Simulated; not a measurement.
# 1T-TiSe2 monolayer in a perpendicular field, part 3 of 3

Aim: how the 1T-TiSe2 monolayer screens a field along its normal, and what the field does to its bands. A positive field points along +c.

Plane-wave DFT, PBE-D3(BJ), built-in PAW (the session's first sound run).

So far. Step 7 (Atoms held, field -0.3 V/Å): The dipole is -0.0933 e·Å. Step 8 (Response, atoms held): The induced dipole is that of a conductor 5.36 Å thick.

## (9) With spin-orbit coupling, k-mesh 12×12×1

This step: plane-wave DFT, PBE, fully relativistic PAW with spin-orbit coupling.

Heavy atoms split their bands by spin-orbit coupling, so this run uses fully relativistic files and two-component states.

input.yaml

```yaml
crystal:
  lattice:
    - [3.480870149, 0.0, 0.0]
    - [-1.7404350745, 3.0145219763, 0.0]
    - [0.0, 0.0, 21.1328157208]
  atoms:
    - { symbol: Se, position: [0.6666666667, 0.3333333333, 0.4258779388] }
    - { symbol: Ti, position: [0.0, 0.0, 0.5] }
    - { symbol: Se, position: [0.3333333333, 0.6666666667, 0.5741220612] }
kpoints:
  mp_grid: { grid: [12, 12, 1] }
  band_path:
    path: [[0, 0, 0], [0.5, 0, 0], [0.33333333, 0.33333333, 0], [0, 0, 0]]
    npoints: 16
hamiltonian:
  xc: pbe
  pseudopotentials: { kind: paw_fr }
magnetization:
  noncollinear: true
  spin_orbit: true
scf:
  occupations: { method: fermi_dirac, width: 0.02585 }
  convergence: { dr2_threshold: 1.0e-09 }
efield:
  axis: 3
  dipole_correction: true
  ramp_position: 0.97
  ramp_width: 0.06
  amplitude: 0
output:
  write_potential: true
  write_density: true
  volumetric_format: npy
```

On the command line:

```sh
dft run input.yaml --threads 4 --pin off --max-ram 6144MiB --backend cpu --events-out ev --progress --plain --runs-dir out
```

Numbers of over 12 decimals in the logs are rounded to 6 here.

The log of the run:

```text
[...]
non-collinear run that drives no moment, with spin-orbit: no starting moment large enough to seed its density (crystal.atoms[].spin), no starting occupations that ask for one, no magnetisation constraint and no magnetic field, so the semilocal B_xc is pinned to zero
Crystal: 3 atoms, lattice volume = 221.750 Å³
Basis set: ecut = 420 eV, 4325 PW (Γ)
Bands: 54, of which v1, the nominal top of the filled ones, is band 44 counted from 1 (43 counted from 0)
Symmetry: 6 space group operations + 6 with time reversal
k-points: 19 of 144 (time reversal used)
Projection manifold: j_resolved (fully-relativistic pseudo-atomic orbitals)
[...]
SCF iter   1: F=—  HF=-13442.056988 eV  |F-HF|=—  |Δ(HF+E_count)|=         —  Δρ=2.59e-2  dr2=1.89e0  dr2_m=0.00e0 (ungated)  ethr=3.10e-3  |M|=0.00e0 ∫|m|=0.00e0 μB  |m|>n=0.0e0 m-floor=0.0e0 τ_xc=0.0e0  β_m=1.00  p=0.000 e·Å  D=2.48e-16 V/Å  ΔV_dip=-0.00 eV  dr2_dipole=1.89e-8  V_vac-E_F(+/−)=6.56/6.56 eV  ⟨swp⟩=11.0  Hψ=5165  notcnv=0
[...]
spin=Noncollinear: LDOS preconditioning applied to the charge; magnetization (m_x, m_y, m_z) channels mix plain (no charge-response kernel on spin).
SCF iter   2: F=—  HF=-13442.425449 eV  |F-HF|=—  |Δ(HF+E_count)|=   3.68e-1  Δρ=3.54e-2  dr2=3.58e0  dr2_m=0.00e0 (ungated)  ethr=3.10e-3  |M|=0.00e0 ∫|m|=0.00e0 μB  |m|>n=0.0e0 m-floor=0.0e0 τ_xc=0.0e0  β_m=0.62  p=0.000 e·Å  D=1.15e-4 V/Å  ΔV_dip=-0.00 eV  dr2_dipole=4.76e-8  V_vac-E_F(+/−)=4.43/4.44 eV  ⟨swp⟩=3.4  Hψ=2346  notcnv=0  defer=70
[...]
SCF iter  10: F=-13441.578488 eV  HF=-13441.578488 eV  |F-HF|=6.28e-10  |Δ(HF+E_count)|=   2.40e-9  Δρ=2.48e-7  dr2=6.59e-10  dr2_m=0.00e0 (ungated)  ethr=2.27e-12  |M|=0.00e0 ∫|m|=0.00e0 μB  |m|>n=0.0e0 m-floor=0.0e0 τ_xc=0.0e0  p=0.000 e·Å  D=2.10e-6 V/Å  ΔV_dip=-0.00 eV  dr2_dipole=1.86e-10  V_vac-E_F(+/−)=5.27/5.27 eV  ⟨swp⟩=11.4  Hψ=3843  notcnv=0
SCF 1 converged in 10 iterations: F = -13441.578488 eV  dr2 = 6.59e-10
[...]
SCF converged after 10 iterations
Magnetization: |M| = 0.0000 μB,  M = (+0.0000, +0.0000, +0.0000) μB
Absolute magnetization: 0.0000 μB (∫|m|)
  site 0: m = (+0.0000, +0.0000, +0.0000) μB, |m| = 0.0000 μB  (R = 1.05 Å)
  site 1: m = (+0.0000, +0.0000, +0.0000) μB, |m| = 0.0000 μB  (R = 1.05 Å)
  site 2: m = (+0.0000, +0.0000, +0.0000) μB, |m| = 0.0000 μB  (R = 1.05 Å)
Free energy (F): -13441.578488 eV
[...]
Internal energy: -13441.575903 eV  (E = F + TS)
E sigma→0 (E₀):  -13441.577196 eV
Entropy (-TS):   -0.002585 eV (-0.862 meV/atom)
Fermi energy:    -0.910142 eV
Dipole field:    D = -0.000015 V/Å  (p = -0.000019 e·Å, saw-weighted, corrected)
Work function:   Φ+ = 5.2741 eV   Φ− = 5.2738 eV
[...]
--- Band table (eV; the first three rows and the last of 19) ---
  k-point 0: bands = [... 40 lower, -0.4507, -0.4507, -0.3793, -0.3793, -0.3756, -0.3756, -0.1274, -0.1274, ... 6 higher]
  k-point 1: bands = [... 40 lower, -1.2353, -1.2353, -0.8600, -0.8600, -0.2760, -0.2760, 0.1391, 0.1391, ... 6 higher]
  k-point 2: bands = [... 40 lower, -1.9235, -1.9235, -1.3451, -1.3451, -0.4007, -0.4007, 0.4709, 0.4709, ... 6 higher]
  k-point 18: bands = [... 40 lower, -3.2285, -3.2285, -3.2055, -3.2054, 0.3790, 0.3790, 0.5773, 0.5773, ... 6 higher]
```

Elapsed: 37 s, on 4 threads of Arm Neoverse V2, shared host; peak memory 1.4 GiB.

This step gave:

| Property | Result |
| --- | --- |
| energy at zero smearing | -13441.5772 eV |
| work function, upper face | 5.274 eV |
| dipole along the normal | -1.88e-5 e·Å |

Electronic bands along the path, in eV, zero at the Fermi level:

```
  point  band 41  band 42  band 43  band 44  band 45  band 46  band 47  band 48
      Γ     0.46     0.46     0.53     0.53     0.53     0.53     0.78     0.78
halfway    -1.16    -1.16    -0.76    -0.76     0.29     0.29     1.54     1.54
      M    -1.95    -1.95    -0.95    -0.95    -0.07    -0.07     1.49     1.49
halfway    -2.27    -2.27    -1.98    -1.98     0.73     0.73     1.55     1.55
      K    -2.32    -2.32    -2.30    -2.30     1.29     1.29     1.49     1.49
halfway    -1.81    -1.81    -1.07    -1.07     0.73     0.73     1.26     1.26
      Γ     0.46     0.46     0.53     0.53     0.53     0.53     0.78     0.78
```

The work function of the upper face is 5.27 eV.

## (10) With spin-orbit coupling, k-mesh 12×12×1, field 0.3 V/Å

The same in a field along the normal.

Edit input.yaml of step 9 so:

```diff
@@ -11,5 +11,3 @@
   mp_grid: { grid: [12, 12, 1] }
-  band_path:
-    path: [[0, 0, 0], [0.5, 0, 0], [0.33333333, 0.33333333, 0], [0, 0, 0]]
-    npoints: 16
+  band_path: { path: [[0, 0, 0], [0.12, 0, 0]], npoints: 24 }
 hamiltonian:
@@ -28,3 +26,3 @@
   ramp_width: 0.06
-  amplitude: 0
+  amplitude: 0.3
 output:
```

The log of the run:

```text
[...]
Crystal: 3 atoms, lattice volume = 221.750 Å³
Basis set: ecut = 420 eV, 4325 PW (Γ)
Bands: 54, of which v1, the nominal top of the filled ones, is band 44 counted from 1 (43 counted from 0)
Symmetry: 6 space group operations + 6 with time reversal
k-points: 19 of 144 (time reversal used)
[...]
k-point 1: bands = [... 40 lower, -1.2408, -1.2377, -0.8641, -0.8637, -0.2810, -0.2787, 0.1330, 0.1371, ... 6 higher]
  k-point 2: bands = [... 40 lower, -1.9307, -1.9250, -1.3492, -1.3488, -0.4054, -0.4035, 0.4647, 0.4680, ... 6 higher]
  k-point 18: bands = [... 40 lower, -3.2609, -3.2369, -3.2039, -3.1818, 0.3751, 0.3752, 0.5730, 0.5738, ... 6 higher]
[key lines of the parts left out:]
SCF converged after 11 iterations
Magnetization: |M| = 0.0000 μB,  M = (+0.0000, +0.0000, +0.0000) μB
Free energy (F): -13441.592479 eV
Fermi energy:    -0.913927 eV
Dipole field:    D = 0.076123 V/Å  (p = 0.093287 e·Å, saw-weighted, corrected)
```

The job ended after 31 s (4 threads; peak memory 1.4 GiB).

This step gave:

| Item | Value |
| --- | --- |
| energy at zero smearing | -13441.5912 eV |
| dipole along the normal | 0.09329 e·Å |

The dipole is 0.0933 e·Å.

## (11) Varying the input: efield.ramp_width = 0.04

This step: plane-wave DFT, PBE-D3(BJ), built-in PAW.

A run with a changed input: it repeats the earlier run at 0.1 V/Å with efield.ramp_width from 0.06 to 0.04.

input.yaml, the sections that differ from step 10:

```yaml
kpoints:
  mp_grid: { grid: [18, 18, 1] }
  band_path:
    path: [[0, 0, 0], [0.5, 0, 0], [0.33333333, 0.33333333, 0], [0, 0, 0]]
    npoints: 16
hamiltonian:
  xc: pbe
  dispersion: d3bj
scf:
  occupations: { method: fermi_dirac, width: 0.02585 }
  convergence: { dr2_threshold: 1.0e-10 }
efield:
  axis: 3
  dipole_correction: true
  ramp_position: 0.97
  ramp_width: 0.04
  amplitude: 0.1
# crystal, output: as in step 10
# magnetization: removed
```

The log of the run:

```text
[...]
Crystal: 3 atoms, lattice volume = 221.750 Å³
Basis set: ecut = 420 eV, 4325 PW (Γ)
Bands: 27, of which v1, the nominal top of the filled ones, is band 22 counted from 1 (21 counted from 0)
Symmetry: 6 space group operations
k-points: 37 of 324 (time reversal used)
[...]
SCF iter   1: F=—  HF=-13442.573724 eV  |F-HF|=—  |Δ(HF+E_count)|=         —  Δρ=2.60e-2  dr2=1.89e0  ethr=3.10e-3  p=0.032 e·Å  D=2.61e-2 V/Å  ΔV_dip=-0.55 eV  dr2_dipole=1.09e-5  V_vac-E_F(+/−)=7.19/5.84 eV  ⟨swp⟩=9.3  Hψ=4975  notcnv=0
[...]
SCF iter  11: F=-13442.097262 eV  HF=-13442.097262 eV  |F-HF|=6.91e-11  |Δ(HF+E_count)|=  2.36e-11  Δρ=9.63e-8  dr2=2.31e-11  ethr=1.00e-12  p=0.031 e·Å  D=2.54e-2 V/Å  ΔV_dip=-0.54 eV  dr2_dipole=1.92e-14  V_vac-E_F(+/−)=5.92/4.55 eV  ⟨swp⟩=6.0  Hψ=2991  notcnv=0
SCF 1 converged in 11 iterations: F = -13442.097262 eV  dr2 = 2.31e-11
[...]
SCF converged after 11 iterations
Free energy (F): -13442.097262 eV
[...]
Internal energy: -13442.095349 eV  (E = F + TS)
E sigma→0 (E₀):  -13442.096305 eV
Entropy (-TS):   -0.001913 eV (-0.638 meV/atom)
Fermi energy:    -0.879767 eV
Dipole field:    D = 0.025372 V/Å  (p = 0.031092 e·Å, saw-weighted, corrected)
Work function:   not extracted (applied field tilts the vacuum); planar V_es + V_field profile in the machine report
[...]
--- Band table (eV; the first three rows and the last of 37) ---
  k-point 0: bands = [... 18 lower, -2.9721, -2.4433, -0.3647, -0.3647, -0.2774, -0.2774, -0.1110, 2.6992, ... 1 higher]
  k-point 1: bands = [... 18 lower, -2.9631, -2.2739, -0.8530, -0.6874, -0.2440, 0.0261, 0.1232, 2.4971, ... 1 higher]
  k-point 2: bands = [... 18 lower, -2.9403, -2.0470, -1.5929, -1.0378, -0.2940, 0.3168, 0.3455, 2.0932, ... 1 higher]
  k-point 36: bands = [... 18 lower, -4.8938, -3.6534, -3.2220, -3.2031, 0.3917, 0.6145, 0.6146, 2.1123, ... 1 higher]
```

The job ended after 7.8 s (4 threads; peak memory 0.59 GiB).

This step gave:

| Property | Result |
| --- | --- |
| energy at zero smearing | -13442.0963 eV |
| dipole along the normal | 0.03109 e·Å |

The electronic bands at the labelled points (eV, zero at the Fermi level):

```csv
point,band 19,band 20,band 21,band 22,band 23,band 24,band 25,band 26
Γ,-2.09,-1.56,0.52,0.52,0.60,0.60,0.77,3.58
halfway,-2.77,-2.04,-1.15,-0.80,0.27,1.53,1.57,2.64
M,-2.76,-2.28,-1.95,-0.98,-0.09,1.47,1.88,3.45
halfway,-2.79,-2.59,-2.25,-2.03,0.71,1.53,1.73,2.82
K,-4.01,-2.77,-2.34,-2.32,1.27,1.49,1.49,2.99
halfway,-3.06,-2.08,-1.82,-1.09,0.71,1.25,1.75,2.62
Γ,-2.09,-1.56,0.52,0.52,0.60,0.60,0.77,3.58
```

```csv
quantity,this run,earlier run,difference
dipole along the normal (e·Å),0.03109,0.03109,-2.2e-6
```

The dipole moves by under 0.5 % or 5e-5 e·Å.

Of the bands kept, 3 cross the Fermi level on this path.

## (12) A changed input: efield.amplitude = -0.05 and efield.ramp_width = 0.04

Another changed input: it repeats the earlier run at 0.1 V/Å with efield.amplitude from 0.1 to -0.05 and efield.ramp_width from 0.06 to 0.04.

Edit input.yaml of step 11 so:

```diff
@@ -25,3 +25,3 @@
   ramp_width: 0.04
-  amplitude: 0.1
+  amplitude: -0.05
 output:
```

The log of the run:

```text
[...]
Crystal: 3 atoms, lattice volume = 221.750 Å³
Basis set: ecut = 420 eV, 4325 PW (Γ)
Bands: 27, of which v1, the nominal top of the filled ones, is band 22 counted from 1 (21 counted from 0)
Symmetry: 6 space group operations
k-points: 37 of 324 (time reversal used)
[...]
SCF iter   1: F=—  HF=-13442.572528 eV  |F-HF|=—  |Δ(HF+E_count)|=         —  Δρ=2.60e-2  dr2=1.89e0  ethr=3.10e-3  p=-0.016 e·Å  D=-1.30e-2 V/Å  ΔV_dip=0.28 eV  dr2_dipole=3.50e-6  V_vac-E_F(+/−)=6.18/6.90 eV  ⟨swp⟩=9.3  Hψ=4979  notcnv=0
[...]
SCF iter  11: F=-13442.096096 eV  HF=-13442.096096 eV  |F-HF|=7.28e-12  |Δ(HF+E_count)|=  3.47e-10  Δρ=8.88e-8  dr2=2.18e-11  ethr=1.00e-12  p=-0.016 e·Å  D=-1.27e-2 V/Å  ΔV_dip=0.27 eV  dr2_dipole=1.25e-13  V_vac-E_F(+/−)=4.90/5.62 eV  ⟨swp⟩=6.1  Hψ=3064  notcnv=0
SCF 1 converged in 11 iterations: F = -13442.096096 eV  dr2 = 2.18e-11
[...]
SCF converged after 11 iterations
Free energy (F): -13442.096096 eV
[...]
Internal energy: -13442.094183 eV  (E = F + TS)
E sigma→0 (E₀):  -13442.095140 eV
Entropy (-TS):   -0.001913 eV (-0.638 meV/atom)
Fermi energy:    -0.903111 eV
Dipole field:    D = -0.012689 V/Å  (p = -0.015550 e·Å, saw-weighted, corrected)
Work function:   not extracted (applied field tilts the vacuum); planar V_es + V_field profile in the machine report
[...]
--- Band table (eV; the first three rows and the last of 37) ---
  k-point 0: bands = [... 18 lower, -2.9954, -2.4666, -0.3880, -0.3880, -0.3008, -0.3008, -0.1343, 2.6759, ... 1 higher]
  k-point 1: bands = [... 18 lower, -2.9864, -2.2972, -0.8764, -0.7107, -0.2673, 0.0028, 0.0999, 2.4739, ... 1 higher]
  k-point 2: bands = [... 18 lower, -2.9637, -2.0703, -1.6163, -1.0611, -0.3173, 0.2935, 0.3223, 2.0701, ... 1 higher]
  k-point 36: bands = [... 18 lower, -4.9197, -3.6768, -3.2406, -3.2311, 0.3684, 0.5912, 0.5912, 2.0898, ... 1 higher]
```

It took 7.8 s on 4 threads; peak memory 0.6 GiB; 30 s of CPU time.

Numbers from this step:

```
energy at zero smearing : -13442.0951 eV
dipole along the normal : -0.01555 e·Å
```

Electronic bands along the path, in eV, zero at the Fermi level:

```
  point  band 19  band 20  band 21  band 22  band 23  band 24  band 25  band 26
      Γ    -2.09    -1.56     0.52     0.52     0.60     0.60     0.77     3.58
halfway    -2.77    -2.04    -1.15    -0.80     0.27     1.53     1.57     2.64
      M    -2.76    -2.28    -1.95    -0.98    -0.09     1.47     1.88     3.45
halfway    -2.79    -2.59    -2.25    -2.03     0.71     1.53     1.73     2.82
      K    -4.02    -2.77    -2.34    -2.33     1.27     1.49     1.49     2.99
halfway    -3.06    -2.08    -1.82    -1.09     0.71     1.25     1.75     2.62
      Γ    -2.09    -1.56     0.52     0.52     0.60     0.60     0.77     3.58
```

| quantity | this run | earlier run | difference |
| --- | --- | --- | --- |
| dipole along the normal (e·Å) | -0.01555 | 0.03109 | -0.047 |

The applied field differs, and the slope found earlier predicts a dipole of -0.0156 e·Å; this run gives -0.0155 e·Å, in line with it.

## (13) Results

```yaml
gap_without_field: none
work_function_upper_face: 5.26 eV
equivalent_conductor_thickness_atoms_held: 5.36 Å
```

The induced dipole equals that of a perfect conductor 5.36 Å thick, while the outer atoms lie 3.13 Å apart. There is no gap over 0.03 eV, with or without the field. The main runs have no spin polarisation; a magnetic state could lie lower and would change these results. The field series itself is without spin-orbit coupling.

[Logs are printed without paths, hosts, clocks, repeated set-up lines and the standing remarks that a program may print on its own settings, such as how far it seeks lower states.]

[Hosts, paths, dates, database ids (printed as entryN), source tags and the programs' standing remarks are cut or masked in the printed files.]

[Maps of the electrostatic potential energy from the program leave out the sawtooth potential of an applied field or a dipole correction, so their vacuum need not be flat; planar profiles and work functions include it.]
